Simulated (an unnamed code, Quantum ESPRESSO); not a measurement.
# Complex bands of RbCl, rock salt type, lattice constant set to 6.481 Å, part 4 of 4

Aim: how fast states decay in the gap of RbCl, rock salt type, lattice constant set to 6.481 Å.

Quantum ESPRESSO 7.5; plane-wave DFT, PBEsol, GBRV ultrasoft pseudopotentials; cross-check by the unnamed code with PAW datasets.

So far. Step 2 (Self-consistent run): The run needed 9 iterations to bring the estimated error under 1e-09 Ry.

The structure was built from a prototype and need not be the compound's stable phase.

## (5) Cross-check with the unnamed code (continued)

Level of this step: plane-wave DFT, PBEsol, unnamed-code PAW (unnamed code).

K across = (0, 0) in the cell's reciprocal vectors. The Re kz of states that move upwards by energy, zero at the highest filled level of the SCF mesh:

| energy (eV) | channel 1 (Å⁻¹) | channel 2 (Å⁻¹) |
| --- | --- | --- |
| -2.07 | - | - |
| -1.84 | - | - |
| -1.61 | - | - |
| -1.38 | - | - |
| -1.15 | - | - |
| -0.92 | - | - |
| -0.69 | - | - |
| -0.46 | -0.344 | -0.226 |
| -0.23 | -0.209 | - |
| 0.00 | - | - |
| 0.46 | - | - |
| 0.69 | - | - |
| 0.92 | - | - |
| 1.15 | - | - |
| 1.38 | - | - |
| 1.61 | - | - |
| 1.84 | - | - |
| 2.07 | - | - |
| 2.30 | - | - |
| 2.53 | - | - |
| 2.76 | - | - |
| 2.99 | - | - |
| 3.22 | - | - |
| 3.45 | - | - |
| 3.68 | - | - |
| 3.91 | - | - |
| 4.14 | - | - |
| 4.37 | - | - |
| 4.83 | - | - |
| 5.06 | 0.0919 | - |
| 5.29 | 0.191 | - |
| 5.52 | 0.262 | - |
| 5.75 | 0.325 | - |
| 5.98 | 0.384 | - |
| 6.21 | 0.235 | 0.440 |
| 6.44 | -0.474 | 0.361 |
| 6.67 | -0.420 | 0.456 |
| 6.90 | -0.431 | -0.367 |

K across = (1/2, 0) in the cell's reciprocal vectors; values within 0.0025 1/Å of each other count once, columns are sorted by size at each energy, a dash where no further value was kept. The Im kz of the slowest decaying states by energy, zero at the highest filled level of the SCF mesh:

| energy (eV) | decay 1 (Å⁻¹) | decay 2 (Å⁻¹) | decay 3 (Å⁻¹) |
| --- | --- | --- | --- |
| -2.07 | 0.433 | 0.900 | 0.965 |
| -1.84 | 0.403 | 0.865 | 0.934 |
| -1.38 | 0.315 | 0.778 | 0.857 |
| -1.15 | 0.234 | 0.718 | 0.808 |
| -0.92 | 0.635 | 0.743 | - |
| -0.46 | 0.219 | 0.429 | 0.465 |
| -0.23 | 0.512 | 0.593 | - |
| 0.00 | 0.217 | 0.646 | 0.657 |
| 0.46 | 0.334 | 0.723 | 0.745 |
| 0.69 | 0.364 | 0.741 | 0.771 |
| 0.92 | 0.387 | 0.753 | 0.788 |
| 1.38 | 0.418 | 0.767 | 0.809 |
| 1.61 | 0.429 | 0.770 | 0.815 |
| 1.84 | 0.437 | 0.771 | 0.818 |
| 2.30 | 0.449 | 0.767 | 0.819 |
| 2.53 | 0.453 | 0.762 | 0.817 |
| 2.99 | 0.456 | 0.750 | 0.810 |
| 3.22 | 0.457 | 0.742 | 0.804 |
| 3.45 | 0.456 | 0.733 | 0.797 |
| 3.91 | 0.451 | 0.711 | 0.781 |
| 4.14 | 0.447 | 0.699 | 0.772 |
| 4.37 | 0.442 | 0.685 | 0.761 |
| 4.83 | 0.429 | 0.654 | 0.738 |
| 5.06 | 0.421 | 0.636 | 0.725 |
| 5.29 | 0.412 | 0.617 | 0.711 |
| 5.75 | 0.389 | 0.572 | 0.681 |
| 5.98 | 0.375 | 0.546 | 0.664 |
| 6.21 | 0.358 | 0.517 | 0.646 |
| 6.67 | 0.315 | 0.446 | 0.607 |
| 6.90 | 0.282 | 0.400 | 0.586 |

K across = (1/2, 1/2) in the cell's reciprocal vectors; values within 0.0025 1/Å of each other count once, columns are sorted by size at each energy, a dash where no further value was kept. Im kz of the slowest decaying states against energy, zero at the highest filled level of the SCF mesh:

| energy (eV) | decay 1 (Å⁻¹) | decay 2 (Å⁻¹) | decay 3 (Å⁻¹) |
| --- | --- | --- | --- |
| -2.07 | 0.463 | 0.989 | - |
| -1.84 | 0.440 | 0.960 | - |
| -1.38 | 0.381 | 0.889 | - |
| -1.15 | 0.341 | 0.844 | - |
| -0.92 | 0.287 | 0.789 | - |
| -0.46 | 0.593 | - | - |
| -0.23 | 0.728 | - | - |
| 0.00 | 0.143 | 0.286 | 0.834 |
| 0.46 | 0.295 | 0.508 | 0.926 |
| 0.69 | 0.331 | 0.546 | 0.953 |
| 0.92 | 0.358 | 0.569 | 0.973 |
| 1.38 | 0.395 | 0.590 | 1.00 |
| 1.61 | 0.408 | 0.593 | 1.01 |
| 1.84 | 0.419 | 0.593 | 1.02 |
| 2.30 | 0.433 | 0.583 | 1.03 |
| 2.53 | 0.438 | 0.575 | 1.03 |
| 2.99 | 0.443 | 0.553 | 1.03 |
| 3.22 | 0.444 | 0.539 | 1.03 |
| 3.45 | 0.443 | 0.523 | 1.03 |
| 3.91 | 0.440 | 0.485 | 1.02 |
| 4.14 | 0.436 | 0.463 | 1.02 |
| 4.37 | 0.432 | 0.439 | 1.01 |
| 4.83 | 0.381 | 0.420 | 1.00 |
| 5.06 | 0.346 | 0.413 | 0.997 |
| 5.29 | 0.305 | 0.404 | 0.990 |
| 5.75 | 0.193 | 0.384 | 0.974 |
| 5.98 | 0.0867 | 0.372 | 0.965 |
| 6.21 | 0.358 | 0.956 | 0.993 |
| 6.67 | 0.325 | 0.922 | 0.935 |
| 6.90 | 0.305 | 0.885 | 0.925 |

K across = (1/4, 0) in the cell's reciprocal vectors; values within 0.0025 1/Å of each other count once, columns are sorted by size at each energy, a dash where no further value was kept. The Im kz of the slowest decaying states by energy, zero at the highest filled level of the SCF mesh:

| energy (eV) | decay 1 (Å⁻¹) | decay 2 (Å⁻¹) | decay 3 (Å⁻¹) |
| --- | --- | --- | --- |
| -2.07 | 0.443 | 0.958 | 0.993 |
| -1.84 | 0.417 | 0.928 | 0.965 |
| -1.61 | 0.386 | 0.894 | 0.932 |
| -1.38 | 0.346 | 0.854 | 0.895 |
| -1.15 | 0.293 | 0.806 | 0.851 |
| -0.92 | 0.212 | 0.746 | 0.798 |
| -0.69 | 0.661 | 0.726 | 1.49 |
| -0.46 | 0.502 | 0.610 | 1.46 |
| -0.23 | 0.170 | 0.327 | 0.386 |
| 0.00 | 0.113 | 0.278 | 0.490 |
| 0.46 | 0.275 | 0.367 | 0.657 |
| 0.69 | 0.308 | 0.395 | 0.686 |
| 0.92 | 0.332 | 0.416 | 0.702 |
| 1.15 | 0.350 | 0.433 | 0.713 |
| 1.38 | 0.363 | 0.447 | 0.720 |
| 1.61 | 0.374 | 0.459 | 0.723 |
| 1.84 | 0.381 | 0.468 | 0.724 |
| 2.07 | 0.386 | 0.476 | 0.722 |
| 2.30 | 0.390 | 0.482 | 0.719 |
| 2.53 | 0.391 | 0.486 | 0.714 |
| 2.76 | 0.391 | 0.490 | 0.707 |
| 2.99 | 0.389 | 0.492 | 0.699 |
| 3.22 | 0.385 | 0.494 | 0.690 |
| 3.45 | 0.38 | 0.494 | 0.680 |
| 3.68 | 0.373 | 0.494 | 0.668 |
| 3.91 | 0.364 | 0.493 | 0.655 |
| 4.14 | 0.353 | 0.491 | 0.641 |
| 4.37 | 0.340 | 0.488 | 0.626 |
| 4.83 | 0.303 | 0.480 | 0.592 |
| 5.06 | 0.277 | 0.475 | 0.573 |
| 5.29 | 0.245 | 0.470 | 0.552 |
| 5.52 | 0.200 | 0.463 | 0.529 |
| 5.75 | 0.130 | 0.455 | 0.505 |
| 5.98 | 0.446 | 0.479 | 0.536 |
| 6.21 | 0.432 | 0.450 | 0.485 |
| 6.44 | 0.374 | 0.418 | 0.440 |
| 6.67 | 0.248 | 0.382 | 0.425 |
| 6.90 | 0.339 | 0.413 | 0.427 |

## (6) A check by hand

T falls as exp(−2κd). With κ = 0.347 1/Å, 10 Å of barrier pass exp(−2 × 0.347 × 10) = 9.7e-4 of that channel, interfaces aside.

## (7) What came out

```yaml
gap_on_the_scf_mesh: 4.98 eV
smallest_kappa_at_mid_gap_among_the_four_k_points_at_the_zone_centre: 0.347 Å⁻¹
peak_of_the_smallest_kappa_in_the_stop_band_at_the_zone_centre: 0.348 Å⁻¹
peak_of_the_smallest_kappa_in_the_stop_band_at_1_over_2_1_over_2: 0.444 Å⁻¹
peak_of_the_smallest_kappa_in_the_stop_band_at_1_over_4_0: 0.391 Å⁻¹
energy_of_the_peak_at_the_zone_centre_over_the_highest_filled_level: 2.30 eV
peak_at_the_zone_centre_by_dft: 0.348 Å⁻¹
```

In words: With a gap of 4.98 eV on the mesh, the smallest κ at mid-gap among the four k points, at the zone centre is 0.347 Å⁻¹ (PBEsol, GBRV ultrasoft). For a barrier with the Fermi level at mid-gap the slowest state found, at the zone centre, loses a factor of ten in probability every 3.3 Å or so. Stop bands away from the zone centre are mostly wider than the gap, so their peaks can lie above the conduction bottom. At the zone centre pwcond's peak is 0.348 and the unnamed code's 0.348 1/Å, 0 % apart. The cell is the a/√2 one, turned by 45°, with two primitive cells, so X along [001] folds onto kz = 0. A semilocal gap is too small, often by a third to a half and by more in narrow-gap crystals, so real barriers decay faster. Spin-orbit coupling is left out; depending on the atoms that carry the levels of interest, it can split and shift them by tens to hundreds of meV.

Run times and hardware (PBEsol, RbCl, 4 atoms, k-mesh 6×6×4), on shared hosts:

| program | run | cutoff | hardware | wall time |
| --- | --- | --- | --- | --- |
| unnamed code | SCF and transmission | 420 eV | 2 threads of Intel Xeon 6975P-C (Granite Rapids) | 29 s |

[Logs are printed without paths, hosts, clocks, repeated set-up lines and the standing remarks that a program may print on its own settings, such as how far it seeks lower states.]

[Hosts, paths, dates, database ids (printed as entryN), source tags and the programs' standing remarks are cut or masked in the printed files.]

[Maps of the electrostatic potential energy from the unnamed code leave out the sawtooth potential of an applied field or a dipole correction, so their vacuum need not be flat; planar profiles and work functions include it.]
